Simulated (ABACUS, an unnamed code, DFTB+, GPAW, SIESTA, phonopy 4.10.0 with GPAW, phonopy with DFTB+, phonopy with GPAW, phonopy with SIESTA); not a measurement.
**Li3Ti (Pm-3m): modes at Γ in several programs**

Aim: the zone-centre modes of Li3Ti (Pm-3m) from the forces on displaced atoms, in more than one program.

Calculated with GPAW 26.7.0; DFT LDA, scalar-relativistic, plane waves, GPAW PAW setups (first level).

The structure was built from a prototype and need not be the compound's stable phase.

### 1. The starting structure

Symmetry: Pm-3m, No. 221, cubic system. Conventional cell: a = 4.259 Å, b = 4.259 Å, c = 4.259 Å, α = 90.00°, β = 90.00°, γ = 90.00°. Ti has 12 Li at 3.01 Å nearest. Li has 4 Ti at 3.01 Å and 8 Li at 3.01 Å nearest. Farther neighbours are not listed.

Structure file:

```cif
data_structure
_symmetry_space_group_name_H-M 'P 1'
_symmetry_Int_Tables_number 1
_cell_length_a 4.2595
_cell_length_b 4.2595
_cell_length_c 4.2595
_cell_angle_alpha 90.000
_cell_angle_beta 90.000
_cell_angle_gamma 90.000
_cell_volume 77.28
loop_
_atom_site_label
_atom_site_type_symbol
_atom_site_fract_x
_atom_site_fract_y
_atom_site_fract_z
_atom_site_occupancy
Ti1 Ti 0.00000 0.00000 0.00000 1
Li2 Li 0.00000 0.50000 0.50000 1
Li3 Li 0.50000 0.00000 0.50000 1
Li4 Li 0.50000 0.50000 0.00000 1
```

### 2. A first look

A cheap run with smearing and empty bands tells whether the crystal has a gap, which sets the smearing width and the k meshes later on.

This step: DFT LDA, scalar-relativistic, plane waves, PAW; PAW set soft_1 (unnamed code).

input.yaml

```yaml
crystal:
  lattice:
    - [4.25947138, 0.0, 0.0]
    - [0.0, 4.25947138, 0.0]
    - [0.0, 0.0, 4.25947138]
  atoms:
    - { symbol: Ti, position: [0.0, 0.0, 0.0] }
    - { symbol: Li, position: [0.0, 0.5, 0.5] }
    - { symbol: Li, position: [0.5, 0.0, 0.5] }
    - { symbol: Li, position: [0.5, 0.5, 0.0] }
kpoints:
  mp_grid: { grid: [4, 4, 4] }
hamiltonian:
  xc: lda
  pseudopotentials: { kind: paw, paw: { folder: soft_1 }, xc_functional: pbe }
scf:
  occupations: { method: gaussian, width: 0.1 }
output:
  forces: true
  stress: true
  eigenvalues: true
```

On the command line:

```bash
> dft run input.yaml --threads 2 --pin off --max-ram 5120MiB --backend cpu --events-out ev --progress --plain --runs-dir out
```

Numbers of over 12 decimals in the logs are rounded to 6 here.

Log:

```text
Engine: dft, x86_64-unknown-linux-gnu
Pseudopotentials: kind: paw
Pseudopotential: Ti, paw, valence charge 12, recommended cutoff 420 eV (normal), soft_1/Ti.paw
Pseudopotential: Li, paw, valence charge 3, recommended cutoff 420 eV (normal), soft_1/Li.paw
Functional definition: SPW92
  exchange = slater_x
  correlation = pw_c
Crystal: 4 atoms, lattice volume = 77.280 Å³
Basis set: ecut = 420 eV, 1503 PW (Γ)
Bands: 15, of which v1, the nominal top of the filled ones, is band 11 counted from 1 (10 counted from 0)
Symmetry: 48 space group operations
Space group: Pm-3m (ITA 221), of the structure as read, at distance tolerance 4.3e-5 Å
k-points: 10 of 64
Non-local potential: Ti, projectors of the file, l = 0: 3, l = 1: 2, l = 2: 3, l = 3: 1
Non-local potential: Li, projectors of the file, l = 0: 3, l = 1: 2, l = 2: 1
PAW form: soft (Blöchl's): semilocal exchange-correlation on the pseudo side does not see the compensation charge
[...]
E_smearing   = -0.034178  (= −TS)
  E_closure    = -0.000000  (closes the sum)
  Σ components = -3052.844193   (vs F -3052.844193, Δ=0.00e0)
--- Forces (eV/Å), atoms counted from 1 ---
  atom   1  Ti    -0.00000000     0.00000000     0.00000000
  atom   2  Li     0.00000000    -0.00000000     0.00000000
  atom   3  Li     0.00000000    -0.00000000     0.00000000
  atom   4  Li    -0.00000000     0.00000000     0.00000000
  max |Σ_I F_I| component: 4.86e-30 eV/Å
--- Stress (GPa, compression-positive) ---
       -3.577547       0.000000       0.000000
        0.000000      -3.577547       0.000000
        0.000000      -0.000000      -3.577547
  P = ⅓ Tr σ = -3.5775 GPa (-35.775 kbar)
--- Band table (eV; the first three rows and the last of 10) ---
  k-point 0: bands = [... 7 lower, -0.6689, 3.1875, 3.1875, 4.0924, 4.0924, 4.0924, 5.2303, 5.2303]
  k-point 1: bands = [... 7 lower, -0.2576, 2.7365, 3.1487, 3.6736, 3.6736, 4.1130, 4.4094, 6.1227]
  k-point 2: bands = [... 7 lower, 0.5505, 1.5651, 3.1104, 3.4228, 3.4228, 4.1338, 4.4054, 7.4982]
  k-point 9: bands = [... 7 lower, 3.1178, 3.1178, 3.1178, 3.5460, 3.5460, 3.5460, 3.6890, 4.4461]
[key lines of the parts left out:]
SCF converged after 9 iterations
Free energy (F): -3052.844193 eV
Fermi energy:    3.286632 eV
```

Elapsed: 1.4 s, on 2 threads of AMD EPYC 9R14 (Zen 4), shared host; peak memory 0.35 GiB; 1.6 s of CPU time.

Numbers from this step:

| Item | Value |
| --- | --- |
| pressure | -3.578 GPa |
| volume per atom | 19.32 Å³ |
| gap on the k-mesh | 0 eV |

No gap opens on this mesh, so smearing is kept; the start stands at -3.6 GPa.

### 3. Relaxing the cell, ABACUS LDA

A level has its own equilibrium cell, which is sought here; levels that aren't relaxed below take the first one's cell. Plane waves with PseudoDojo NC potentials: the basis doesn't move with the atoms and converges with the cutoff.

This step: DFT LDA, scalar-relativistic, plane waves, PseudoDojo norm-conserving pseudopotentials (ABACUS 3.10.1).

relax.py

```python
import os
import numpy as np
from ase.io import read, write
import re
import subprocess
from ase.calculators.calculator import Calculator, all_changes
from ase.data import atomic_masses, atomic_numbers
from ase.units import Bohr, GPa
from ase.constraints import FixSymmetry
from ase.optimize import BFGS
from ase.filters import FrechetCellFilter

INPUT = """INPUT_PARAMETERS
calculation scf
basis_type pw
dft_functional lda
ecutwfc 88.0
pseudo_dir ../pseudo
smearing_method fd
smearing_sigma 0.00735
scf_thr 1e-10
scf_nmax 200
mixing_type broyden
mixing_beta 0.5
symmetry 1
cal_force 1
cal_stress 1
"""
KPT = "K_POINTS\n0\nGamma\n10 10 10 0 0 0\n"


class Abacus(Calculator):
    implemented_properties = ['energy', 'free_energy', 'forces', 'stress']

    def calculate(self, atoms=None, properties=None, system_changes=all_changes):
        super().calculate(atoms, properties, system_changes)
        a, d = self.atoms, self.directory
        elements = list(dict.fromkeys(a.symbols))
        stru = 'ATOMIC_SPECIES\n' + ''.join(f'{e} {atomic_masses[atomic_numbers[e]]:.4f} {e}.upf\n' for e in elements)
        stru += f'\nLATTICE_CONSTANT\n{1 / Bohr:.10f}\n\nLATTICE_VECTORS\n' + ''.join('%.10f %.10f %.10f\n' % tuple(v) for v in a.cell)
        stru += '\nATOMIC_POSITIONS\nDirect\n'
        for e in elements:
            x = a.get_scaled_positions(wrap=False)[a.symbols == e]
            stru += f'\n{e}\n0.0\n{len(x)}\n' + ''.join('%.10f %.10f %.10f 1 1 1\n' % tuple(v) for v in x)
        os.makedirs(d, exist_ok=True)
        for name, text in (('INPUT', INPUT), ('KPT', KPT), ('STRU', stru)):
            open(f'{d}/{name}', 'w').write(text)
        subprocess.run('abacus > abacus.out', shell=True, cwd=d, check=True)
        log = open(f'{d}/OUT.ABACUS/running_scf.log').read()
        if 'convergence has not been achieved' in log:
            raise RuntimeError('SCF not converged')
        rows = lambda head, n, k: np.array([l.split()[-3:] for l in log.split(head)[-1].split('\n') if len(l.split()) == k and re.search(r'\d\.\d', l)][:n], float)
        self.results['energy'] = self.results['free_energy'] = float(re.findall(r'!FINAL_ETOT_IS\s+(\S+)', log)[-1])
        self.results['forces'] = rows('TOTAL-FORCE (eV/Angstrom)', len(a), 4)
        if 'TOTAL-STRESS' in log:
            self.results['stress'] = -rows('TOTAL-STRESS (KBAR)', 3, 3).flat[[0, 4, 8, 5, 2, 1]] * 0.1 * GPa


def calculator(label):
    return Abacus(directory=label)

atoms = read('POSCAR')
atoms.set_constraint(FixSymmetry(atoms, symprec=1e-3))
atoms.calc = calculator('relax')
opt = BFGS(FrechetCellFilter(atoms), trajectory='relax.traj')
if not opt.run(fmax=0.002, steps=80):
    raise RuntimeError('relaxation not converged')
print('cell', atoms.cell.cellpar().round(4), 'volume per atom', round(atoms.get_volume() / len(atoms), 4))
```

POSCAR

```
Ti Li
 1.0000000000000000
     4.2594713799999999    0.0000000000000000    0.0000000000000000
     0.0000000000000000    4.2594713799999999    0.0000000000000000
     0.0000000000000000    0.0000000000000000    4.2594713799999999
 Ti  Li 
   1   3
Direct
  0.0000000000000000  0.0000000000000000  0.0000000000000000
  0.0000000000000000  0.5000000000000000  0.5000000000000000
  0.5000000000000000  0.0000000000000000  0.5000000000000000
  0.5000000000000000  0.5000000000000000  0.0000000000000000
```

On the command line:

```bash
> OMP_NUM_THREADS=2 python relax.py
```

Log:

```text
Info: Local MPI proc number: 1,OpenMP thread number: 2,Total thread number: 2,Local thread limit: 96
Info: Local MPI proc number: 1,OpenMP thread number: 2,Total thread number: 2,Local thread limit: 96
```

The run was cut off at its time limit.

The time allotted to this level ran out, so this level gives no phonons.

### 4. Forces on displaced atoms, GPAW LDA

At the zone centre all cells move alike, so single atoms of the unit cell are moved, by 0.02 Å along the few directions that symmetry leaves unlike. Plane waves don't move with the atoms and converge with the cutoff; the PAW setups add fixed atomic parts. No relaxation ended before, so this is the starting cell.

This step: DFT LDA, scalar-relativistic, plane waves, GPAW PAW setups (GPAW 26.7.0).

forces.py

```python
import os
import numpy as np
from ase.io import read, write
from gpaw import GPAW, PW, FermiDirac
from glob import glob
from ase.parallel import parprint, world

def calculator(label):
    return GPAW(mode=PW(650), xc='LDA', kpts={'size': (10, 10, 10), 'gamma': True}, occupations=FermiDirac(0.1),
                convergence={'forces': 1e-4, 'density': 1e-7}, maxiter=200, txt=label + '.txt')

forces = []
for name in sorted(glob('POSCAR-*')):
    atoms = read(name, format='vasp')
    atoms.calc = calculator(name.replace('POSCAR', 'disp'))
    forces.append(atoms.get_forces())
    parprint(name, 'energy', round(atoms.get_potential_energy(), 6), 'eV  largest force', round(float(abs(forces[-1]).max()), 5), 'eV/A', flush=True)
if world.rank == 0:
    np.save('forces.npy', np.array(forces))
```

POSCAR is that of step 3.

displace.py

```python
import phonopy
from phonopy.interface.calculator import read_crystal_structure, write_supercells_with_displacements

cell, info = read_crystal_structure('POSCAR', interface_mode='vasp')
ph = phonopy.Phonopy(cell, supercell_matrix=[1, 1, 1], primitive_matrix='P')
ph.generate_displacements(distance=0.02)
write_supercells_with_displacements('vasp', ph.supercell, ph.supercells_with_displacements)
ph.save('phonopy_disp.yaml')
print(len(ph.supercells_with_displacements), 'displaced supercells of', len(ph.supercell), 'atoms')
```

On the command line:

```bash
> python displace.py
> mpirun -n 2 gpaw python forces.py
```

Log:

```text
POSCAR-001 energy -11.158856 eV  largest force 0.05262 eV/A
POSCAR-002 energy -11.159045 eV  largest force 0.03006 eV/A
```

Hardware: 2 MPI ranks.

Numbers from this step:

```yaml
net_force_left_over_by_displaced_cell: 0, 0 eV/Å
```

The largest force components lie between 0.030 and 0.053 eV/Å.

### 5. Force constants by phonopy, GPAW LDA

Forces over shifts give the constants, symmetry fills in the rest, and the drift of the forces is removed so that the acoustic modes vanish at Γ.

phonons.py

```python
import numpy as np
import phonopy

ph = phonopy.load('phonopy_disp.yaml', produce_fc=False, is_nac=False)
f = np.load('forces.npy')
ph.forces = f - f.mean(axis=1, keepdims=True)
ph.produce_force_constants()
ph.symmetrize_force_constants()
ph.run_qpoints([[0, 0, 0]])
print('THz', np.round(ph.qpoints.frequencies[0], 3))
ph.set_irreps([0, 0, 0], degeneracy_tolerance=0.05)
ph.show_irreps()
```

On the command line:

```bash
> python phonons.py
```

Log:

```text
THz [-0.    -0.     0.     5.291  5.291  5.291  8.915  8.915  8.915  9.817
  9.817  9.817]

-------------------------------
  Irreducible representations
-------------------------------
q-point: [0. 0. 0.]
Point group: m-3m
Point group at q-point: m-3m

Original rotation matrices:

     1         2         3         4         5         6
 --------  --------  --------  --------  --------  --------
  1  0  0  -1  0  0   0 -1  0   0  1  0  -1  0  0   1  0  0
  0  1  0   0 -1  0   1  0  0  -1  0  0   0 -1  0   0  1  0
  0  0  1   0  0 -1   0  0  1   0  0 -1   0  0  1   0  0 -1

     7         8         9        10        11        12
 --------  --------  --------  --------  --------  --------
  0  1  0   0 -1  0   1  0  0  -1  0  0   0 -1  0   0  1  0
 -1  0  0   1  0  0   0 -1  0   0  1  0  -1  0  0   1  0  0
  0  0  1   0  0 -1   0  0 -1   0  0  1   0  0 -1   0  0  1

    13        14        15        16        17        18
 --------  --------  --------  --------  --------  --------
 -1  0  0   1  0  0   0  1  0   0 -1  0   0  0  1   0  0 -1
  0  1  0   0 -1  0   1  0  0  -1  0  0   1  0  0  -1  0  0
  0  0 -1   0  0  1   0  0 -1   0  0  1   0  1  0   0 -1  0

    19        20        21        22        23        24
 --------  --------  --------  --------  --------  --------
  0  0  1   0  0 -1   0  0  1   0  0 -1   0  0  1   0  0 -1
  0 -1  0   0  1  0  -1  0  0   1  0  0   0  1  0   0 -1  0
  1  0  0  -1  0  0   0 -1  0   0  1  0  -1  0  0   1  0  0

    25        26        27        28        29        30
 --------  --------  --------  --------  --------  --------
  0  0 -1   0  0  1   0  0 -1   0  0  1   0  0 -1   0  0  1
  1  0  0  -1  0  0   0 -1  0   0  1  0  -1  0  0   1  0  0
  0 -1  0   0  1  0  -1  0  0   1  0  0   0  1  0   0 -1  0

    31        32        33        34        35        36
 --------  --------  --------  --------  --------  --------
  0  0 -1   0  0  1   0  1  0   0 -1  0   1  0  0  -1  0  0
[...]
37        38        39        40        41        42
 --------  --------  --------  --------  --------  --------
[...]
43        44        45        46        47        48
 --------  --------  --------  --------  --------  --------
[...]
Transformation matrix:

 1.000  0.000  0.000
 0.000  1.000  0.000
 0.000  0.000  1.000

Rotation matrices after transformation matrix:

     E         i        C4        S4       C4^2       sgh
 --------  --------  --------  --------  --------  --------
[...]
C4        S4       C4^2       sgh       C2        sgd
 --------  --------  --------  --------  --------  --------
[...]
C4^2       sgh       C2        sgd       C3        S6
 --------  --------  --------  --------  --------  --------
[...]
C2        sgd       C3        S6        C4        S4
 --------  --------  --------  --------  --------  --------
[...]
C3        S6        C2        sgd       C3        S6
 --------  --------  --------  --------  --------  --------
[...]
C4        S4        C3        S6        C4        S4
 --------  --------  --------  --------  --------  --------
[...]
0  1  0   0 -1  0   0  0  1   0  0 -1   0  0  1   0  0 -1
  1  0  0  -1  0  0   1  0  0  -1  0  0   0 -1  0   0  1  0

    C3        S6        C2        sgd       C3        S6
 --------  --------  --------  --------  --------  --------
  0 -1  0   0  1  0  -1  0  0   1  0  0   0 -1  0   0  1  0
  0  0  1   0  0 -1   0  0  1   0  0 -1   0  0 -1   0  0  1
 -1  0  0   1  0  0   0  1  0   0 -1  0   1  0  0  -1  0  0

    C2        sgd       C3        S6        C4        S4
 --------  --------  --------  --------  --------  --------
 -1  0  0   1  0  0   0  1  0   0 -1  0   1  0  0  -1  0  0
  0  0 -1   0  0  1   0  0 -1   0  0  1   0  0 -1   0  0  1
  0 -1  0   0  1  0  -1  0  0   1  0  0   0  1  0   0 -1  0

Character table:

  1 (  -0.000): T1u
    ( 3,   0.0) ( 3, 180.0) ( 1,   0.0) ( 1, 180.0) ( 1, 180.0) ( 1,   0.0)
    ( 1,   0.0) ( 1, 180.0) ( 1, 180.0) ( 1,   0.0) ( 1, 180.0) ( 1,   0.0)
    ( 1, 180.0) ( 1,   0.0) ( 1, 180.0) ( 1,   0.0) ( 0,   0.0) ( 0,   0.0)
    ( 1, 180.0) ( 1,   0.0) ( 0,   0.0) ( 0,   0.0) ( 1,   0.0) ( 1, 180.0)
    ( 0,   0.0) ( 0,   0.0) ( 1, 180.0) ( 1,   0.0) ( 0,   0.0) ( 0,   0.0)
    ( 1,   0.0) ( 1, 180.0) ( 0,   0.0) ( 0,   0.0) ( 1,   0.0) ( 1, 180.0)
    ( 0,   0.0) ( 0,   0.0) ( 1, 180.0) ( 1,   0.0) ( 0,   0.0) ( 0,   0.0)
    ( 1, 180.0) ( 1,   0.0) ( 0,   0.0) ( 0,   0.0) ( 1,   0.0) ( 1, 180.0)

  4 (   5.291): T1u
    ( 3,   0.0) ( 3, 180.0) ( 1,   0.0) ( 1, 180.0) ( 1, 180.0) ( 1,   0.0)
    ( 1,   0.0) ( 1, 180.0) ( 1, 180.0) ( 1,   0.0) ( 1, 180.0) ( 1,   0.0)
    ( 1, 180.0) ( 1,   0.0) ( 1, 180.0) ( 1,   0.0) ( 0,   0.0) ( 0,   0.0)
    ( 1, 180.0) ( 1,   0.0) ( 0,   0.0) ( 0,   0.0) ( 1,   0.0) ( 1, 180.0)
    ( 0,   0.0) ( 0,   0.0) ( 1, 180.0) ( 1,   0.0) ( 0,   0.0) ( 0,   0.0)
    ( 1,   0.0) ( 1, 180.0) ( 0,   0.0) ( 0,   0.0) ( 1,   0.0) ( 1, 180.0)
    ( 0,   0.0) ( 0,   0.0) ( 1, 180.0) ( 1,   0.0) ( 0,   0.0) ( 0,   0.0)
    ( 1, 180.0) ( 1,   0.0) ( 0,   0.0) ( 0,   0.0) ( 1,   0.0) ( 1, 180.0)

  7 (   8.915): T2u
[...]
10 (   9.817): T1u
    ( 3,   0.0) ( 3, 180.0) ( 1,   0.0) ( 1, 180.0) ( 1, 180.0) ( 1,   0.0)
    ( 1,   0.0) ( 1, 180.0) ( 1, 180.0) ( 1,   0.0) ( 1, 180.0) ( 1,   0.0)
    ( 1, 180.0) ( 1,   0.0) ( 1, 180.0) ( 1,   0.0) ( 0,   0.0) ( 0,   0.0)
    ( 1, 180.0) ( 1,   0.0) ( 0,   0.0) ( 0,   0.0) ( 1,   0.0) ( 1, 180.0)
    ( 0,   0.0) ( 0,   0.0) ( 1, 180.0) ( 1,   0.0) ( 0,   0.0) ( 0,   0.0)
    ( 1,   0.0) ( 1, 180.0) ( 0,   0.0) ( 0,   0.0) ( 1,   0.0) ( 1, 180.0)
    ( 0,   0.0) ( 0,   0.0) ( 1, 180.0) ( 1,   0.0) ( 0,   0.0) ( 0,   0.0)
    ( 1, 180.0) ( 1,   0.0) ( 0,   0.0) ( 0,   0.0) ( 1,   0.0) ( 1, 180.0)
```

Worked out from the results:

* highest optical zone-centre mode (no LO-TO term): 327.5 cm⁻¹
* lowest optical zone-centre mode: 176.5 cm⁻¹

No LO-TO term; unit eigenvectors of the mass-weighted matrix. Modes at Γ, with each element's share of the kinetic energy:

| mode | frequency (cm⁻¹) | symmetry | Ti % | Li % |
| --- | --- | --- | --- | --- |
| 1 | 0.0 | T1u | 70 | 30 |
| 2 | 0.0 | T1u | 70 | 30 |
| 3 | 0.0 | T1u | 70 | 30 |
| 4 | 176.5 | T1u | 23 | 77 |
| 5 | 176.5 | T1u | 23 | 77 |
| 6 | 176.5 | T1u | 23 | 77 |
| 7 | 297.4 | T2u | 0 | 100 |
| 8 | 297.4 | T2u | 0 | 100 |
| 9 | 297.4 | T2u | 0 | 100 |
| 10 | 327.5 | T1u | 7 | 93 |
| 11 | 327.5 | T1u | 7 | 93 |
| 12 | 327.5 | T1u | 7 | 93 |

Displacements in mode 6 (176.5 cm⁻¹), the largest set to 1:
```
Ti1  0.05  0.04 -0.22
Li2 -0.22 -0.05  0.27
Li3 -0.06 -0.19  0.27
Li4 -0.06 -0.05  1.00
```

Displacements in mode 7 (297.4 cm⁻¹), the largest set to 1:
```
Ti1  0.00  0.00  0.00
Li2  0.00  0.07 -1.00
Li3  0.02  0.00  1.00
Li4 -0.02 -0.07  0.00
```

The lowest optical mode at Γ lies at 176 cm⁻¹.

### 6. Forces on displaced atoms, SIESTA LDA DZP

Strictly confined atomic orbitals (DZP) keep the basis small; forces then carry an error of the basis and a ripple from the real-space grid. No relaxation ended before, so this is the starting cell.

This step: DFT LDA, numerical atomic orbitals (DZP), PseudoDojo norm-conserving pseudopotentials converted to PSML (SIESTA 5.4.2).

forces.py

```python
import os
import numpy as np
from ase.io import read, write
from ase.units import Rydberg
from ase.calculators.siesta import Siesta
from ase.calculators.siesta.parameters import Species
from glob import glob

def calculator(label):
    return Siesta(label='siesta', directory=label, command='mpirun -n 2 siesta < PREFIX.fdf > PREFIX.out', xc='PW92', basis_set='DZP',
                  energy_shift=0.002 * Rydberg, mesh_cutoff=800 * Rydberg, spin='non-polarized', pseudo_path=os.path.abspath('pseudo'), symlink_pseudos=True,
                  species=[Species(symbol=e, basis_set='DZP', pseudopotential=e + '.psml') for e in ['Ti', 'Li']],
                  fdf_arguments={'kgrid.MonkhorstPack': ['10 0 0 0.0', '0 10 0 0.0', '0 0 10 0.0'], 'SCF.DM.Tolerance': 1e-6, 'MaxSCFIterations': 200, 'SCF.MustConverge': True,
                                 'ElectronicTemperature': '0.1 eV', 'SCF.Mixer.Weight': 0.2, 'SCF.Mixer.History': 8, 'Diag.ParallelOverK': True, 'PAO.Polarization.NonPerturbative': True,
                                 'Grid.CellSampling': ['0.5 0.5 0.0', '0.5 0.0 0.5', '0.0 0.5 0.5']})

forces = []
for name in sorted(glob('POSCAR-*')):
    atoms = read(name, format='vasp')
    atoms.calc = calculator(name.replace('POSCAR', 'disp'))
    forces.append(atoms.get_forces())
    print(name, 'energy', round(atoms.get_potential_energy(), 6), 'eV  largest force', round(float(abs(forces[-1]).max()), 5), 'eV/A', flush=True)
np.save('forces.npy', np.array(forces))
```

POSCAR is that of step 4.

displace.py is that of step 4.

On the command line:

```bash
> python displace.py
> python forces.py
```

Log:

```text
POSCAR-001 energy -2192.860068 eV  largest force 0.0554 eV/A
POSCAR-002 energy -2192.860249 eV  largest force 0.03186 eV/A
```

Numbers from this step:

| Quantity | Value |
| --- | --- |
| net force left over, by displaced cell | 6.00e-5, 1.00e-5 eV/Å |

The largest force components lie between 0.032 and 0.055 eV/Å.

(Part 1 of 2 ends here.)

[Host names and launcher messages were left out of these logs when they were recorded.]

[Logs are printed without paths, hosts, clocks, repeated set-up lines and the standing remarks that a program may print on its own settings, such as how far it seeks lower states.]

[Hosts, paths, dates, database ids (printed as entryN), source tags and the programs' standing remarks are cut or masked in the printed files.]
